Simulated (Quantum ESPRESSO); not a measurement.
# Ni(110), 5 layers against a metal electrode, stepped through the charge of the slab, part 2 of 4

Aim: how the results for Ni(110), 5 layers against a metal electrode change with the charge of the slab.

Quantum ESPRESSO 7.5; plane-wave DFT, PBE, GBRV ultrasoft pseudopotentials.

So far. Step 2 (Relaxing cell and ions of the reference):  The last row is no step: it is a fresh SCF in the final cell with a new plane-wave basis, +0 meV from the row before.

## Step 3: Relaxation with pw.x of the reference

What the set-up leaves free in this member is relaxed.

System of this step: Ni(110), 5 layers. The cell holds 5 atoms: 5 Ni. Its edges and angles: a = 3.518 Å, b = 2.487 Å, c = 19.964 Å, α = 90.0°, β = 90.0°, γ = 90.0°. It derives from Ni. Vacuum lies along c.

ref.relax.in reads:

```
&control
  prefix = 'ref.relax'
  outdir = './out'
  pseudo_dir = './pseudo'
  nstep = 40
  forc_conv_thr = 0.001
  calculation = 'relax'
/
&system
  ibrav = 0
  nat = 5
  ntyp = 1
  ecutwfc = 40
  ecutrho = 200
  occupations = 'smearing'
  smearing = 'mv'
  degauss = 0.02
  nspin = 2
  starting_magnetization(1) = 0.12
/
&electrons
  conv_thr = 1e-08
  mixing_beta = 0.4
  electron_maxstep = 120
  mixing_mode = 'local-TF'
/
&ions
/
ATOMIC_SPECIES
  Ni  58.6934  ni_pbe_v1.4.uspp.F.UPF
CELL_PARAMETERS angstrom
  3.51756736000000 0.00000000000000 0.00000000000000
  0.00000000000000 2.48729573353646 0.00000000000000
  0.00000000000000 0.00000000000000 19.96422510343656
ATOMIC_POSITIONS crystal
  Ni  0.000000000000 0.000000000000 0.375412357823
  Ni  0.500000000000 0.500000000000 0.437706178911
  Ni  0.000000000000 0.000000000000 0.500000000000 0 0 0
  Ni  0.500000000000 0.500000000000 0.562293821089
  Ni  0.000000000000 0.000000000000 0.624587642177
K_POINTS automatic
  8 12 1 0 0 0
```

On the command line:

```
OMP_NUM_THREADS=1 mpirun -n 4 pw.x -nk 4 -in ref.relax.in > ref.relax.out
```

The program printed:

```text
[banner, memory and clock lines left out]
Program PWSCF v.7.5 starts

          URL

     Message from routine setup:
     using ibrav=0 with symmetry is DISCOURAGED, use correct ibrav instead

     G-vector sticks info

     bravais-lattice index     =            0
     lattice parameter (alat)  =       6.6472  a.u.
     unit-cell volume          =    1178.7424 (a.u.)^3
     number of atoms/cell      =            5
     number of atomic types    =            1
     number of electrons       =        90.00
     number of Kohn-Sham states=           54
     kinetic-energy cutoff     =      40.0000  Ry
     charge density cutoff     =     200.0000  Ry
     scf convergence threshold =      1.0E-08
     mixing beta               =       0.4000
     number of iterations used =            8  local-TF  mixing
     energy convergence thresh.=      1.0E-04
     force convergence thresh. =      1.0E-03
     Exchange-correlation=  SLA  PW   PBX  PBC
                           (   1   4   3   4   0   0   0)
     nstep                     =           40

     celldm(1)=   6.647239  celldm(2)=   0.000000  celldm(3)=   0.000000
     celldm(4)=   0.000000  celldm(5)=   0.000000  celldm(6)=   0.000000

     crystal axes: (cart. coord. in units of alat)
               a(1) = (   1.000000   0.000000   0.000000 )
               a(2) = (   0.000000   0.707107   0.000000 )
               a(3) = (   0.000000   0.000000   5.675577 )

     reciprocal axes: (cart. coord. in units 2 pi/alat)
               b(1) = (  1.000000  0.000000  0.000000 )
               b(2) = (  0.000000  1.414214  0.000000 )
               b(3) = (  0.000000  0.000000  0.176194 )

     PseudoPot. # 1 for Ni read from file:
     ./pseudo/ni_pbe_v1.4.uspp.F.UPF
     Pseudo is Ultrasoft + core correction, Zval = 18.0
     Generated by new atomic code, or converted to UPF format
     Using radial grid of  865 points,  6 beta functions with:
                l(1) =   0
                l(2) =   0
                l(3) =   1
                l(4) =   1
                l(5) =   2
                l(6) =   2
     Q(r) pseudized with 10 coefficients,  rinner =    0.980   0.980   0.980
                                                       0.980   0.980

     atomic species   valence    mass     pseudopotential
     Ni               18.00    58.69340     Ni( 1.00)

     Starting magnetic structure
     atomic species   magnetization
     Ni              0.120

      8 Sym. Ops., with inversion, found

   Cartesian axes

     site n.     atom                  positions (alat units)
         1        Ni     tau(   1) = (   0.0000000   0.0000000   2.1306818  )
         2        Ni     tau(   2) = (   0.5000000   0.3535534   2.4842352  )
         3        Ni     tau(   3) = (   0.0000000   0.0000000   2.8377886  )
         4        Ni     tau(   4) = (   0.5000000   0.3535534   3.1913420  )
         5        Ni     tau(   5) = (   0.0000000   0.0000000   3.5448954  )

     number of k points=    35  Marzari-Vanderbilt smearing, width (Ry)=  0.0200
                       cart. coord. in units 2pi/alat
        k(    1) = (   0.0000000   0.0000000   0.0000000), wk =   0.0104167
        k(    2) = (   0.0000000   0.1178511   0.0000000), wk =   0.0208333
        k(    3) = (   0.0000000   0.2357023   0.0000000), wk =   0.0208333
        k(    4) = (   0.0000000   0.3535534   0.0000000), wk =   0.0208333
        k(    5) = (   0.0000000   0.4714045   0.0000000), wk =   0.0208333
        k(    6) = (   0.0000000   0.5892557   0.0000000), wk =   0.0208333
        k(    7) = (   0.0000000  -0.7071068   0.0000000), wk =   0.0104167
        k(    8) = (   0.1250000   0.0000000   0.0000000), wk =   0.0208333
        k(    9) = (   0.1250000   0.1178511   0.0000000), wk =   0.0416667
        k(   10) = (   0.1250000   0.2357023   0.0000000), wk =   0.0416667
        k(   11) = (   0.1250000   0.3535534   0.0000000), wk =   0.0416667
        k(   12) = (   0.1250000   0.4714045   0.0000000), wk =   0.0416667
        k(   13) = (   0.1250000   0.5892557   0.0000000), wk =   0.0416667
        k(   14) = (   0.1250000  -0.7071068   0.0000000), wk =   0.0208333
        k(   15) = (   0.2500000   0.0000000   0.0000000), wk =   0.0208333
        k(   16) = (   0.2500000   0.1178511   0.0000000), wk =   0.0416667
        k(   17) = (   0.2500000   0.2357023   0.0000000), wk =   0.0416667
        k(   18) = (   0.2500000   0.3535534   0.0000000), wk =   0.0416667
        k(   19) = (   0.2500000   0.4714045   0.0000000), wk =   0.0416667
        k(   20) = (   0.2500000   0.5892557   0.0000000), wk =   0.0416667
        k(   21) = (   0.2500000  -0.7071068   0.0000000), wk =   0.0208333
        k(   22) = (   0.3750000   0.0000000   0.0000000), wk =   0.0208333
        k(   23) = (   0.3750000   0.1178511   0.0000000), wk =   0.0416667
        k(   24) = (   0.3750000   0.2357023   0.0000000), wk =   0.0416667
        k(   25) = (   0.3750000   0.3535534   0.0000000), wk =   0.0416667
        k(   26) = (   0.3750000   0.4714045   0.0000000), wk =   0.0416667
        k(   27) = (   0.3750000   0.5892557   0.0000000), wk =   0.0416667
        k(   28) = (   0.3750000  -0.7071068   0.0000000), wk =   0.0208333
        k(   29) = (  -0.5000000   0.0000000   0.0000000), wk =   0.0104167
        k(   30) = (  -0.5000000   0.1178511   0.0000000), wk =   0.0208333
        k(   31) = (  -0.5000000   0.2357023   0.0000000), wk =   0.0208333
        k(   32) = (  -0.5000000   0.3535534   0.0000000), wk =   0.0208333
        k(   33) = (  -0.5000000   0.4714045   0.0000000), wk =   0.0208333
        k(   34) = (  -0.5000000   0.5892557   0.0000000), wk =   0.0208333
        k(   35) = (  -0.5000000  -0.7071068   0.0000000), wk =   0.0104167

     Dense  grid:    56281 G-vectors     FFT dimensions: (  30,  24, 180)

     Smooth grid:    40391 G-vectors     FFT dimensions: (  27,  20, 160)

     Check: negative core charge=   -0.000013
     Generating pointlists ...
     new r_m :   0.2917 (alat units)  1.9389 (a.u.) for type    1

     Initial potential from superposition of free atoms

     starting charge      80.0000, renormalised to      90.0000

     negative rho (up, down):  1.718E-03 1.350E-03
     Starting wfcs are   65 randomized atomic wfcs

     per-process dynamical memory:   132.3 Mb

     Self-consistent Calculation

     iteration #  1     ecut=    40.00 Ry     beta= 0.40
     Davidson diagonalization with overlap
     ethr =  1.00E-02,  avg # of iterations = 10.4

     negative rho (up, down):  2.412E-01 2.422E-01

[...]
-61.6908 -61.6761 -61.5925 -61.5716 -61.5304 -61.5245 -61.4758 -61.4569
   -61.4084 -61.4073 -61.3129 -61.3053  -4.1695  -2.5552  -1.4057  -1.1417
    -1.0625  -0.9555  -0.9323  -0.7153  -0.6031  -0.3113  -0.1065   0.1531
     0.2858   0.2951   0.3833   0.7259   0.8502   0.9100   1.0963   1.1819
     1.3649   1.3927   1.4659   1.5410   1.6780   1.8231   1.8848   2.9749
     5.3154   7.4053   7.6591   8.6562   8.7047   9.2716

          k = 0.1250 0.4714 0.0000 (  5025 PWs)   bands (ev):

  -101.2675-101.2379-101.2363-101.0233-101.0232 -61.7980 -61.7261 -61.7047
   -61.7024 -61.6872 -61.6143 -61.5806 -61.5545 -61.5516 -61.4752 -61.4532
   -61.4106 -61.4100 -61.3103 -61.3032  -3.2199  -2.1653  -1.3911  -1.3807
    -1.1063  -1.0309  -0.8395  -0.7340  -0.6562  -0.5032  -0.0668   0.1879
     0.2950   0.5120   0.7197   0.8836   1.0667   1.0791   1.2736   1.3850
     1.4646   1.6147   1.6682   1.6747   1.7944   1.8527   1.8539   3.7975
     6.2298   7.4448   8.6855   9.2573   9.3649   9.8147

          k = 0.1250 0.5893 0.0000 (  5052 PWs)   bands (ev):

  -101.2644-101.2367-101.2341-101.0215-101.0213 -61.8028 -61.7433 -61.7135
   -61.6994 -61.6882 -61.6320 -61.5850 -61.5725 -61.5710 -61.4736 -61.4501
   -61.4125 -61.4123 -61.3085 -61.3017  -2.3444  -2.0571  -1.5474  -1.5029
    -1.2807  -1.2090  -0.7561  -0.6696  -0.6389  -0.5783  -0.1405   0.2675
     0.4144   0.6437   0.8472   1.0667   1.1366   1.4084   1.4267   1.4811
     1.5572   1.7550   1.7705   1.8086   1.8278   2.3654   2.8405   4.8807
     5.4236   6.2484   8.3586   8.9963  10.6876  10.8707

          k = 0.1250-0.7071 0.0000 (  5052 PWs)   bands (ev):

  -101.2632-101.2363-101.2332-101.0208-101.0207 -61.8052 -61.7501 -61.7164
   -61.6984 -61.6882 -61.6379 -61.5860 -61.5795 -61.5779 -61.4728 -61.4489
   -61.4133 -61.4133 -61.3078 -61.3012  -2.0474  -1.8510  -1.6813  -1.6065
    -1.3669  -1.2779  -0.7350  -0.7323  -0.6353  -0.5599  -0.0546   0.2122
     0.5120   0.6068   1.0572   1.0782   1.1173   1.4315   1.4902   1.5124
     1.6793   1.7425   1.7914   1.8083   1.8879   3.5362   3.6850   4.4671
     4.5404   5.6659   8.2483   8.7819  11.6603  12.1629

          k = 0.2500 0.0000 0.0000 (  5033 PWs)   bands (ev):

  -101.2776-101.2449-101.2447-101.0314-101.0312 -61.8091 -61.7269 -61.6880
   -61.6348 -61.6291 -61.6016 -61.5192 -61.5039 -61.4904 -61.4573 -61.4571
   -61.4018 -61.3960 -61.3161 -61.3089  -5.0748  -3.2997  -1.9102  -1.7752
    -1.5221  -1.1995  -0.5182  -0.2811  -0.2102  -0.0235   0.2000   0.2525
     0.2917   0.3185   0.5111   0.5402   0.6767   0.8802   1.0621   1.0747
     1.2270   1.2500   1.4776   1.6618   1.6684   1.8118   1.8831   2.0178
     3.2774   4.0265   5.3725   6.3785   7.4606   7.7681

          k = 0.2500 0.1179 0.0000 (  5037 PWs)   bands (ev):

  -101.2766-101.2441-101.2441-101.0306-101.0305 -61.8075 -61.7257 -61.6886
   -61.6432 -61.6362 -61.6003 -61.5267 -61.5046 -61.4909 -61.4626 -61.4622
   -61.4019 -61.3965 -61.3156 -61.3084  -4.9055  -3.1428  -1.7989  -1.6561
    -1.4115  -1.1519  -0.5456  -0.3680  -0.2767  -0.0553   0.2019   0.2173
     0.3053   0.3459   0.4100   0.5205   0.6198   0.8092   0.9786   1.0247
     1.1818   1.3222   1.5358   1.6071   1.6582   1.7642   1.8012   2.2838
     3.6344   4.3000   5.5720   6.5886   7.6377   7.9374

          k = 0.2500 0.2357 0.0000 (  5038 PWs)   bands (ev):

  -101.2740-101.2426-101.2420-101.0287-101.0286 -61.8033 -61.7234 -61.6914
   -61.6648 -61.6548 -61.5980 -61.5457 -61.5101 -61.4986 -61.4743 -61.4689
   -61.4025 -61.3981 -61.3143 -61.3071  -4.4184  -2.7123  -1.5231  -1.3583
    -1.1660  -1.0246  -0.6664  -0.4553  -0.4511  -0.1898   0.0386   0.1482
     0.2026   0.2749   0.4762   0.5140   0.6552   0.7422   0.8507   0.9649
     1.1321   1.3860   1.5133   1.5720   1.7006   1.7370   1.7906   2.8587
     4.4029   4.9805   6.1375   7.1817   8.1665   8.4427

          k = 0.2500 0.3536 0.0000 (  5030 PWs)   bands (ev):

  -101.2705-101.2404-101.2391-101.0261-101.0259 -61.7982 -61.7237 -61.6994
   -61.6912 -61.6754 -61.5986 -61.5674 -61.5256 -61.5195 -61.4812 -61.4667
   -61.4040 -61.4009 -61.3125 -61.3053  -3.6874  -2.1677  -1.2830  -1.1296
    -1.0904  -0.9125  -0.7481  -0.5924  -0.4519  -0.3419  -0.0489   0.0773
     0.0982   0.2294   0.4689   0.6765   0.6945   0.8971   0.9670   0.9725
     1.2472   1.2947   1.5128   1.5567   1.7254   1.7858   1.9732   3.6134
     5.3077   5.8794   7.0109   8.0762   9.0321   9.2718

          k = 0.2500 0.4714 0.0000 (  5029 PWs)   bands (ev):

  -101.2669-101.2383-101.2362-101.0234-101.0233 -61.7953 -61.7351 -61.7141
   -61.7088 -61.6881 -61.6084 -61.5788 -61.5446 -61.5422 -61.4823 -61.4606
   -61.4064 -61.4045 -61.3108 -61.3037  -2.8752  -1.8294  -1.3055  -1.2917
    -1.1567  -0.9219  -0.6368  -0.6235  -0.4751  -0.4007  -0.0099   0.0067
     0.2483   0.3700   0.6931   0.7587   0.8558   0.9202   1.1859   1.2925
     1.4554   1.5386   1.5417   1.5483   1.7408   1.7559   2.4401   4.5662
     6.0480   6.8366   8.0885   8.8974   9.4869  10.1845

          k = 0.2500 0.5893 0.0000 (  5035 PWs)   bands (ev):

  -101.2642-101.2369-101.2340-101.0215-101.0213 -61.7961 -61.7518 -61.7246
   -61.7161 -61.6957 -61.6210 -61.5807 -61.5582 -61.5582 -61.4814 -61.4551
   -61.4087 -61.4080 -61.3095 -61.3025  -2.2274  -1.7704  -1.5028  -1.4571
    -1.2494  -1.0217  -0.6623  -0.6369  -0.4931  -0.2298   0.0283   0.0714
     0.4225   0.4365   0.8117   0.9181   0.9701   1.1869   1.2843   1.4417
     1.4617   1.6141   1.7804   1.7924   1.8005   2.2700   3.4758   5.2573
     5.8317   6.8120   8.8088   8.9191   9.6852  10.1718

          k = 0.2500-0.7071 0.0000 (  5044 PWs)   bands (ev):

  -101.2632-101.2363-101.2332-101.0208-101.0206 -61.7974 -61.7587 -61.7273
   -61.7187 -61.6988 -61.6260 -61.5803 -61.5638 -61.5632 -61.4808 -61.4527
   -61.4097 -61.4096 -61.3090 -61.3021  -1.9199  -1.7750  -1.6791  -1.5146
    -1.2912  -1.0648  -0.7183  -0.6255  -0.4852  -0.2244   0.1152   0.1566
     0.4312   0.4571   0.9168   0.9344   1.0162   1.3229   1.3581   1.3736
     1.4454   1.6210   1.8427   1.8679   1.8812   3.5176   3.7241   5.0695
     5.1332   6.7143   8.7201   9.4111  10.2954  10.5231

          k = 0.3750 0.0000 0.0000 (  5034 PWs)   bands (ev):

  -101.2753-101.2466-101.2445-101.0318-101.0316 -61.8182 -61.7132 -61.6741
   -61.6309 -61.6273 -61.6199 -61.5214 -61.5079 -61.5019 -61.4590 -61.4587
   -61.3964 -61.3911 -61.3141 -61.3079  -4.1859  -2.7651  -2.2622  -1.8274
    -1.7100  -0.9900  -0.4300  -0.3047  -0.1138   0.0828   0.1206   0.1283
     0.2786   0.3375   0.4329   0.7544   0.7663   0.8318   0.9608   1.1012
     1.4320   1.4633   1.5157   1.6702   1.7215   1.8506   1.8515   1.9669
     2.3620   3.2198   4.7409   5.3397   8.0328   8.5354

          k = 0.3750 0.1179 0.0000 (  5031 PWs)   bands (ev):

  -101.2745-101.2459-101.2437-101.0310-101.0309 -61.8160 -61.7135 -61.6757
   -61.6431 -61.6355 -61.6148 -61.5280 -61.5068 -61.4998 -61.4651 -61.4649
   -61.3968 -61.3915 -61.3138 -61.3075  -4.0284  -2.6175  -2.1322  -1.7067
    -1.5836  -0.9598  -0.4513  -0.3175  -0.2037   0.0493   0.1020   0.1049
     0.3067   0.3386   0.4182   0.5349   0.7936   0.8431   0.9499   1.0247
     1.1495   1.3906   1.5629   1.5747   1.7177   1.7695   1.7776   2.2933
     2.8643   3.5645   4.9747   5.5770   8.1870   8.7063

          k = 0.3750 0.2357 0.0000 (  5028 PWs)   bands (ev):

  -101.2723-101.2440-101.2417-101.0290-101.0288 -61.8099 -61.7155 -61.6810
   -61.6688 -61.6567 -61.6073 -61.5454 -61.5062 -61.4974 -61.4798 -61.4785
   -61.3980 -61.3928 -61.3130 -61.3066  -3.5876  -2.2146  -1.8046  -1.4005
    -1.2739  -0.8650  -0.5001  -0.4220  -0.3713  -0.0940   0.0383   0.0699
     0.2799   0.2926   0.4644   0.4898   0.6164   0.6222   0.8162   1.0052
     1.0521   1.2392   1.4892   1.5611   1.6106   1.7245   2.1428   2.8446
     3.6803   4.2680   5.6420   6.2412   8.6474   9.2177

          k = 0.3750 0.3536 0.0000 (  5029 PWs)   bands (ev):

  -101.2692-101.2414-101.2388-101.0263-101.0261 -61.8014 -61.7218 -61.6991
[key lines of the parts left out:]
total energy              =   -1716.20448213 Ry
total magnetization       =     3.75 Bohr mag/cell
the Fermi energy is     2.5264 ev
convergence has been achieved in  26 iterations
```

Wall time 20 min (4 MPI ranks of Arm Neoverse V1, shared host); peak memory 0.82 GiB.

Step by step:

| step | energy less that of the first step (eV) | largest force (eV/Å) |
| --- | --- | --- |
| 1 | 0.0000 | 0.6907 |
| 2 | -0.0309 | 0.5879 |
| 3 | -0.0567 | 0.4754 |
| 4 | -0.0817 | 0.2955 |
| 5 | -0.0930 | 0.0889 |
| 6 | -0.0933 | 0.0792 |
| 7 | -0.0937 | 0.0672 |
| 8 | -0.0942 | 0.0504 |
| 9 | -0.0947 | 0.0252 |

The atoms that moved most (Å):

| atom | dx | dy | dz | length |
| --- | --- | --- | --- | --- |
| Ni5 | 0.000 | 0.000 | -0.092 | 0.092 |
| Ni1 | 0.000 | 0.000 | 0.092 | 0.092 |
| Ni4 | 0.000 | 0.000 | 0.047 | 0.047 |
| Ni2 | 0.000 | 0.000 | -0.047 | 0.047 |

The relaxation lowers the energy by 19 meV an atom. On the free atoms the largest force ends at 0.025 eV/Å.

Read from the output:

```
free energy            : -23350.1520 eV
Fermi energy           : 2.517 eV
magnetization          : 3.75 μB
absolute magnetization : 4.25 μB
site moments           : 0.8435, 0.7406, 0.7516, 0.7406, 0.8435 μB
```

[end of part 2 of 4]

[Logs are printed without paths, hosts, clocks, repeated set-up lines and the standing remarks that a program may print on its own settings, such as how far it seeks lower states.]

[Hosts, paths, dates, database ids (printed as entryN), source tags and the programs' standing remarks are cut or masked in the printed files.]

[Maps of the electrostatic potential energy from the unnamed code leave out the sawtooth potential of an applied field or a dipole correction, so their vacuum need not be flat; planar profiles and work functions include it.]
